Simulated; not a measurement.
# Rb2CoF6 (started from the K2PtCl6 type) (Fm-3m): Hubbard U and Hund's J by constrained RPA

How strongly is the local Coulomb interaction screened in Rb2CoF6 (started from the K2PtCl6 type) (Fm-3m)?

Program: an electronic-structure code. Level of theory: non-magnetic LDA, then constrained RPA, plane waves, PAW. Results are calculated unless marked as measured.

The structure was built from a prototype and need not be the compound's stable phase.

### Step 1. The starting structure

The structure is cubic, space group Fm-3m (No. 225). Conventional cell: a = 8.111 Å, b = 8.111 Å, c = 8.111 Å, α = 90.00°, β = 90.00°, γ = 90.00°. Nearest to Rb lie 12 F at 2.88 Å. Nearest to Co lie 6 F at 1.77 Å. Nearest to F lie 1 Co at 1.77 Å and 4 Rb at 2.88 Å. Farther neighbours and most contacts between anions are not listed.

As a file:

```cif
data_structure
_symmetry_space_group_name_H-M 'Fm-3m'
_symmetry_Int_Tables_number 225
_cell_length_a 8.1109
_cell_length_b 8.1109
_cell_length_c 8.1109
_cell_angle_alpha 90.000
_cell_angle_beta 90.000
_cell_angle_gamma 90.000
_cell_volume 533.60
loop_
_atom_site_label
_atom_site_type_symbol
_atom_site_symmetry_multiplicity
_atom_site_Wyckoff_symbol
_atom_site_fract_x
_atom_site_fract_y
_atom_site_fract_z
_atom_site_occupancy
Rb1 Rb 8 c 0.75000 0.25000 0.75000 1
Co1 Co 4 a 0.00000 0.00000 0.00000 1
F1 F 24 e 0.71829 0.50000 0.00000 1
```

The structure was relaxed with LDA. The structure type comes from a generator and need not be one that this composition takes. The structure was generated from a model, not taken from a measurement. The runs that relaxed it are not among those shown. The program's search for lower electronic states was switched off, so nothing shows that the state found is the lowest. The default PAW set here is soft_2. Its files were made with PBE.

### Step 2. LDA bands and orbital weights

This step: DFT, LDA, plane waves, PAW.

input.yaml

```yaml
crystal:
  lattice:
    - [4.05546486, 0.0, 4.05546486]
    - [4.05546486, 4.05546486, 0.0]
    - [0.0, 4.05546486, 4.05546486]
  atoms:
    - { symbol: Rb, position: [0.25, 0.25, 0.25] }
    - { symbol: Rb, position: [0.75, 0.75, 0.75] }
    - { symbol: Co, position: [0.0, 0.0, 0.0] }
    - { symbol: F, position: [0.218288492, 0.218288492, 0.781711508] }
    - { symbol: F, position: [0.781711508, 0.781711508, 0.218288492] }
    - { symbol: F, position: [0.218288492, 0.781711508, 0.218288492] }
    - { symbol: F, position: [0.781711508, 0.218288492, 0.781711508] }
    - { symbol: F, position: [0.781711508, 0.218288492, 0.218288492] }
    - { symbol: F, position: [0.218288492, 0.781711508, 0.781711508] }
kpoints:
  mp_grid: { grid: [8, 8, 8] }
  band_path:
    path:
      - [[0.0, 0.0, 0.0], [0.5, 0.0, 0.5], [0.625, 0.25, 0.625]]
      - [[0.375, 0.375, 0.75], [0.0, 0.0, 0.0], [0.5, 0.5, 0.5], [0.5, 0.25, 0.75], [0.5, 0.0, 0.5]]
    npoints: 10
hamiltonian:
  xc: lda
scf:
  occupations: { method: gaussian, width: 0.08 }
  n_extra_bands: 19
  max_iter: 150
  lower_state_search: "off"
output:
  eigenvalues: true
  forces: true
  stress: true
  fatbands: true
  write_density: true
  write_potential: true
  elf: true
  volumetric_format: npy
```

Started as:

```sh
$ dft run input.yaml --threads 4 --pin off --max-ram 14745MiB --backend cpu --events-out ev --progress --plain --runs-dir out
```

Numbers of over 12 decimals in the logs are rounded to 6 here.

The program printed:

```text
scf.n_extra_bands = 19 over 39 filled bands (N_el = 77.0): the run solves 58 bands
Engine: dft, aarch64-unknown-linux-gnu
Pseudopotentials: kind: paw
Pseudopotential: Rb, paw, valence charge 9, recommended cutoff 420 eV (normal), Rb.paw
Pseudopotential: Co, paw, valence charge 17, recommended cutoff 420 eV (normal), Co.paw
Pseudopotential: F, paw, valence charge 7, recommended cutoff 420 eV (normal), F.paw
Functional definition: SPW92
  exchange = slater_x
  correlation = pw_c
Crystal: 9 atoms, lattice volume = 133.399 Å³
Basis set: ecut = 420 eV, 2637 PW (Γ)
Bands: 58, of which v1, the nominal top of the filled ones, is band 39 counted from 1 (38 counted from 0)
Symmetry: 48 space group operations
Space group: Fm-3m (ITA 225), of the structure as read, at distance tolerance 5.1e-5 Å
k-points: 29 of 512
Non-local potential: Rb, projectors of the file, l = 0: 3, l = 1: 2, l = 2: 2
Non-local potential: Co, projectors of the file, l = 0: 3, l = 1: 2, l = 2: 3, l = 3: 1
Non-local potential: F, projectors of the file, l = 0: 2, l = 1: 2, l = 2: 1
PAW form: soft (Blöchl's): semilocal exchange-correlation on the pseudo side does not see the compensation charge
PAW frozen core: Rb, regenerated for the run's functional, and the local potential with it (the file was generated under x = pbe(κ = 0.804, μ = 0.219515), c = pbe(β = 0.066725))
PAW frozen core: Co, regenerated for the run's functional, and the local potential with it (the file was generated under x = pbe(κ = 0.804, μ = 0.219515), c = pbe(β = 0.066725))
PAW frozen core: F, regenerated for the run's functional, and the local potential with it (the file was generated under x = pbe(κ = 0.804, μ = 0.219515), c = pbe(β = 0.066725))
PAW one-centre angular grid: Rb, 110 points (default); XC on 64 Gauss nodes
PAW one-centre angular grid: Co, 590 points (default); XC on 64 Gauss nodes
PAW one-centre angular grid: F, 110 points (default); XC on 64 Gauss nodes
Initial density: superposition of atomic densities (neutral atoms: chi_scale 0, normalization atom), corrected by the library's trained network
Initial wavefunctions: pseudopotential atomic-orbital guess
Functional: x = slater, c = lda
SCF iter   1: F=—  HF=-16170.937254 eV  |F-HF|=—  |Δ(HF+E_count)|=         —  Δρ=1.88e-2  dr2=3.42e-1  ethr=1.77e-3  ⟨swp⟩=6.1  Hψ=7501  notcnv=0  defer=182
preconditioner: auto → LDOS  [insulator: Δε(μ)=1.885 eV  Ē_g=18.812 eV  σ=0.080 eV  W_gap=0.53  n_scr=26 (ndim 8)  ℏωp=26.7 eV  f_vac=0.140  D(μ)=21.61/eV (n_scr^D=338)  ε∞_Penn≈3.0  β→1.0]
SCF iter   2: F=—  HF=-16170.870370 eV  |F-HF|=—  |Δ(HF+E_count)|=   6.69e-2  Δρ=1.26e-2  dr2=1.08e-1  ethr=4.44e-4  ⟨swp⟩=2.4  Hψ=3040  notcnv=0  defer=328
SCF iter   3: F=—  HF=-16170.854255 eV  |F-HF|=—  |Δ(HF+E_count)|=   1.61e-2  Δρ=5.65e-3  dr2=3.74e-2  ethr=1.40e-4  ⟨swp⟩=2.0  Hψ=2539  notcnv=0  defer=328
SCF iter   4: F=—  HF=-16170.855074 eV  |F-HF|=—  |Δ(HF+E_count)|=   8.18e-4  Δρ=7.64e-3  dr2=5.67e-2  ethr=4.86e-5  ⟨swp⟩=2.0  Hψ=2014  notcnv=0  defer=328
SCF iter   5: F=—  HF=-16170.852931 eV  |F-HF|=—  |Δ(HF+E_count)|=   2.14e-3  Δρ=6.28e-3  dr2=4.02e-2  ethr=4.86e-5  ⟨swp⟩=1.0  Hψ=1354  notcnv=0  defer=328
SCF iter   6: F=—  HF=-16170.851093 eV  |F-HF|=—  |Δ(HF+E_count)|=   1.84e-3  Δρ=4.72e-3  dr2=2.43e-2  ethr=4.86e-5  ⟨swp⟩=1.0  Hψ=1354  notcnv=0  defer=328
SCF iter   7: F=—  HF=-16170.848628 eV  |F-HF|=—  |Δ(HF+E_count)|=   2.46e-3  Δρ=1.44e-3  dr2=2.63e-3  ethr=3.15e-5  ⟨swp⟩=2.0  Hψ=1672  notcnv=0  defer=328
SCF iter   8: F=—  HF=-16170.848046 eV  |F-HF|=—  |Δ(HF+E_count)|=   5.82e-4  Δρ=2.40e-4  dr2=4.13e-5  ethr=3.41e-6  ⟨swp⟩=1.7  Hψ=1976  notcnv=0  defer=326
SCF iter   9: F=—  HF=-16170.848056 eV  |F-HF|=—  |Δ(HF+E_count)|=   9.20e-6  Δρ=3.98e-5  dr2=1.30e-6  ethr=5.37e-8  ⟨swp⟩=2.3  Hψ=2302  notcnv=0  defer=326
SCF iter  10: F=—  HF=-16170.848056 eV  |F-HF|=—  |Δ(HF+E_count)|=   4.03e-8  Δρ=1.01e-5  dr2=1.04e-7  ethr=1.69e-9  ⟨swp⟩=2.4  Hψ=2315  notcnv=0  defer=326
SCF iter  11: F=-16170.848056 eV  HF=-16170.848056 eV  |F-HF|=2.18e-11  |Δ(HF+E_count)|=   9.76e-9  Δρ=6.20e-7  dr2=3.17e-10  ethr=1.30e-10  ⟨swp⟩=16.2  Hψ=13052  notcnv=0
SCF 1 converged in 11 iterations: F = -16170.848056 eV  dr2 = 3.17e-10
  greatest PAW one-centre occupation: 1.002 electrons in one spin orbital (limit 2), on the Co atom at site 2 (counted from 0), in its partial waves of l = 0
NSCF: frozen V_eff on 62 k-points
SCF converged after 11 iterations
Free energy (F): -16170.848056 eV
Harris-Foulkes:  -16170.848056 eV  (|F-HF|=2.18e-11)
Internal energy: -16170.777688 eV  (E = F + TS)
E sigma→0 (E₀):  -16170.812872 eV
Entropy (-TS):   -0.070368 eV (-7.819 meV/atom)
Fermi energy:    3.230925 eV
--- Per-component energies (eV) ---
  E_band       = -848.096446
  E_kinetic    = 2065.864681
  E_local      = -10408.155263  (includes V_loc(G=0)·N_el)
  E_nonlocal   = 1259.071632
  E_hartree    = 4133.259298
  E_xc         = -883.650687
  E_vxc        = -1083.083237  (∫ρ·V_xc dr)
  E_paw        = -7612.005563  (= ΣΔE_a)
  E_vpaw       = -948.325657  (= ΣTr[D̂ρ^β])
  E_aug_tail   = 0.012507  (compensation charges beyond the density's cutoff)
  E_ewald      = -4726.814572
  E_core_change = 1.640279  (= ΣΔE_core)
  E_smearing   = -0.070368  (= −TS)
  E_closure    = 0.000000  (closes the sum)
  Σ components = -16170.848056   (vs F -16170.848056, Δ=0.00e0)
--- Forces (eV/Å), atoms counted from 1 ---
  atom   1  Rb    -0.00000000     0.00000000    -0.00000000
  atom   2  Rb     0.00000000     0.00000000    -0.00000000
  atom   3  Co    -0.00000000     0.00000000    -0.00000000
  atom   4  F     -0.00128746    -0.00000000    -0.00000000
  atom   5  F      0.00128746    -0.00000000     0.00000000
  atom   6  F      0.00000000    -0.00000000    -0.00128746
  atom   7  F      0.00000000    -0.00000000     0.00128746
  atom   8  F     -0.00000000    -0.00128746     0.00000000
  atom   9  F     -0.00000000     0.00128746     0.00000000
  max |Σ_I F_I| component: 1.19e-17 eV/Å
--- Stress (GPa, compression-positive) ---
       -0.010719       0.000000       0.000000
        0.000000      -0.010719      -0.000000
        0.000000      -0.000000      -0.010719
  P = ⅓ Tr σ = -0.0107 GPa (-0.107 kbar)
--- Band table (eV; the first three rows and the last of 29) ---
  k-point 0: bands = [... 35 lower, 1.6470, 3.1838, 3.1838, 3.1838, 5.4739, 5.4739, 9.8624, 11.7509, ... 15 higher]
  k-point 1: bands = [... 35 lower, 1.6319, 3.1689, 3.1846, 3.1846, 5.4575, 5.4575, 10.0660, 11.8900, ... 15 higher]
  k-point 2: bands = [... 35 lower, 1.5937, 3.1337, 3.1863, 3.1863, 5.4192, 5.4192, 10.6130, 12.2805, ... 15 higher]
  k-point 28: bands = [... 35 lower, 1.5178, 3.1105, 3.1105, 3.2227, 5.2035, 5.4048, 12.6670, 12.7197, ... 15 higher]
```

The job ended after 8 s (4 threads of Arm Neoverse V2, shared host; peak memory 0.63 GiB).

This step gave:

| Quantity | Value |
| --- | --- |
| pressure | -0.01072 GPa |

The electronic bands at the labelled points (eV, zero at the Fermi level):

| point | band 36 | band 37 | band 38 | band 39 | band 40 | band 41 | band 42 |
| --- | --- | --- | --- | --- | --- | --- | --- |
| Γ | -1.58 | -0.05 | -0.05 | -0.05 | 2.24 | 2.24 | 6.63 |
| halfway | -1.59 | -0.15 | -0.03 | -0.03 | 2.07 | 2.25 | 7.58 |
| X | -1.60 | -0.24 | -0.01 | -0.01 | 1.88 | 2.25 | 8.83 |
| halfway | -1.61 | -0.22 | -0.02 | -0.01 | 1.90 | 2.23 | 8.94 |
| U | -1.65 | -0.18 | -0.05 | -0.02 | 1.96 | 2.19 | 9.25 |
| jump to K | -1.65 | -0.18 | -0.05 | -0.02 | 1.96 | 2.19 | 9.25 |
| halfway | -1.65 | -0.10 | -0.05 | -0.05 | 2.15 | 2.18 | 7.70 |
| Γ | -1.58 | -0.05 | -0.05 | -0.05 | 2.24 | 2.24 | 6.63 |
| halfway | -1.64 | -0.10 | -0.04 | -0.04 | 2.19 | 2.19 | 7.38 |
| L | -1.70 | -0.14 | -0.04 | -0.04 | 2.14 | 2.14 | 8.65 |
| halfway | -1.71 | -0.13 | -0.08 | -0.03 | 2.05 | 2.16 | 8.95 |
| W | -1.71 | -0.12 | -0.12 | -0.01 | 1.97 | 2.17 | 9.44 |
| halfway | -1.63 | -0.21 | -0.04 | -0.01 | 1.92 | 2.22 | 9.04 |
| X | -1.60 | -0.24 | -0.01 | -0.01 | 1.88 | 2.25 | 8.83 |

Of the projections kept (Co 3d, F 2p), the largest for each band there; the rest of the weight can lie on other orbitals:

| point | band 36 | band 37 | band 38 | band 39 | band 40 | band 41 | band 42 |
| --- | --- | --- | --- | --- | --- | --- | --- |
| Γ | F 2p 1.00 | Co 3d 0.63 | Co 3d 0.63 | Co 3d 0.63 | Co 3d 0.53 | Co 3d 0.53 | - |
| X | F 2p 1.00 | Co 3d 0.70 | Co 3d 0.65 | Co 3d 0.65 | Co 3d 0.56 | Co 3d 0.53 | F 2p 0.07 |
| U | F 2p 0.99 | Co 3d 0.68 | Co 3d 0.66 | Co 3d 0.65 | Co 3d 0.55 | Co 3d 0.53 | F 2p 0.06 |
| K | F 2p 0.99 | Co 3d 0.68 | Co 3d 0.66 | Co 3d 0.65 | Co 3d 0.55 | Co 3d 0.53 | F 2p 0.06 |
| Γ | F 2p 1.00 | Co 3d 0.63 | Co 3d 0.63 | Co 3d 0.63 | Co 3d 0.53 | Co 3d 0.53 | - |
| L | F 2p 1.00 | Co 3d 0.68 | Co 3d 0.64 | Co 3d 0.64 | Co 3d 0.54 | Co 3d 0.54 | F 2p 0.04 |

ELF in the ac plane of the conventional cell at fractional y = 0.000, with atoms of Co and F within 0.2 Å of it. It is the smooth field of the valence electrons, not physical close to the nuclei.

Ten even steps from '_' (0.00) to '@' (0.95), each cell a mean:
```
%%++::**####%%**::__________..==########----%%
--::..==##%%##++..____________--**%%%%**::..--
==--....--++==..______....____..--++==::__::--
####==..__..______..==++==--______..____::**##
++%%##::________..++######**--__________==%%##
##%%##::________::##%%####%%++..______..++%%##
####++..________::##%%++##%%==__________--**##
++==..______..__..==######**::____..____..--==
..______..==++--....--==--::__::==++--______..
______..++##%%##==..::----..::**%%%%**--______
______::**%%####**::++%%##----########==..____
______--**##******::**@@%%--==##++####++..____
______::**%%%%%%++..==**++::--##%%%%##==______
________--**##**::....::::....==####++..______
--::______::::..__::++****==....::::..____..::
****--__________..**%%**####--__________..++**
##%%**::________::##%%**##%%++..________==##%%
**%%##::________::**%%##%%##==________..++%%##
**%%**..__________--******++..__________--####
**++::__..::::______::--::..____..::::....==**
::....::**##**--______________..++####==....::
**==..++%%%%%%**::____________==##%%%%##--::++
@@**::******##**--__________..++####++##==--%%
```
Columns run along a (8.1 Å), rows up along c (8.1 Å), edges of the conventional cell, whose origin can differ from the input's. Atoms in or near the plane, at fractional coordinates: Co at (0.00, 0.00), Co at (0.50, 0.50), F at (0.22, 0.00), F at (0.72, 0.50), F at (0.28, 0.50), F at (0.78, 0.00), F at (0.00, 0.22), F at (0.50, 0.72), F at (0.00, 0.78), F at (0.50, 0.28).

Electrostatic potential energy in the ac plane of the conventional cell at fractional y = 0.000, with atoms of Co and F within 0.2 Å of it. With pseudopotentials it is smooth inside the atoms' cores, unlike the true potential.

Values in eV, 12 rows by 16 columns, each cell a mean:
```
-42 -18  -7 -26 -12  10  11  11  11  11  11  -2 -26 -15  -7 -38
-16   3   9   9  10  11  11  11  11  11  11  10  10   9   7 -10
-39  -6  10   9   9  10   9 -12 -18   5  10  10   9  10   5 -33
 -6   8  10  10  10  10   6 -32 -38  -5  10  10  10  10  10  -2
 11  11  11  10   6   8   5 -10 -15   2   8   6   9  11  11  11
 11  11  11  -8 -36 -25 -12 -45 -47 -25 -14 -36 -21  10  11  11
 11  11  11  -2 -26 -15  -7 -38 -42 -18  -7 -26 -12  10  11  11
 11  11  11  10  10   9   7 -10 -16   3   9   9  10  11  11  11
-18   5  10  10   9  10   5 -33 -39  -6  10   9   9  10   9 -12
-38  -5  10  10  10  10  10  -2  -6   8  10  10  10  10   6 -32
-15   2   8   6   9  11  11  11  11  11  11  10   6   8   5 -10
-47 -25 -14 -36 -21  10  11  11  11  11  11  -8 -36 -25 -12 -45
```
Columns run along a (8.1 Å; values clipped at the 3rd and 97th percentile), rows up along c (8.1 Å), edges of the conventional cell, whose origin can differ from the input's. Atoms in or near the plane, at fractional coordinates: Co at (0.00, 0.00), Co at (0.50, 0.50), F at (0.22, 0.00), F at (0.72, 0.50), F at (0.28, 0.50), F at (0.78, 0.00), F at (0.00, 0.22), F at (0.50, 0.72), F at (0.00, 0.78), F at (0.50, 0.28).

(Part 1 of 2 ends here.)

[Paths, hosts, dates, memory and timing lines, banners, echoed tables and standing remarks are left out of the program output.]

[Logs are printed without paths, hosts, clocks, repeated set-up lines and the standing remarks that a program may print on its own settings, such as how far it seeks lower states.]

[Runs of the session that timed out or met a known fault of the program may be left out.]

[Hosts, paths, dates, database ids (printed as entryN), source tags and the programs' standing remarks are cut or masked in the printed files.]
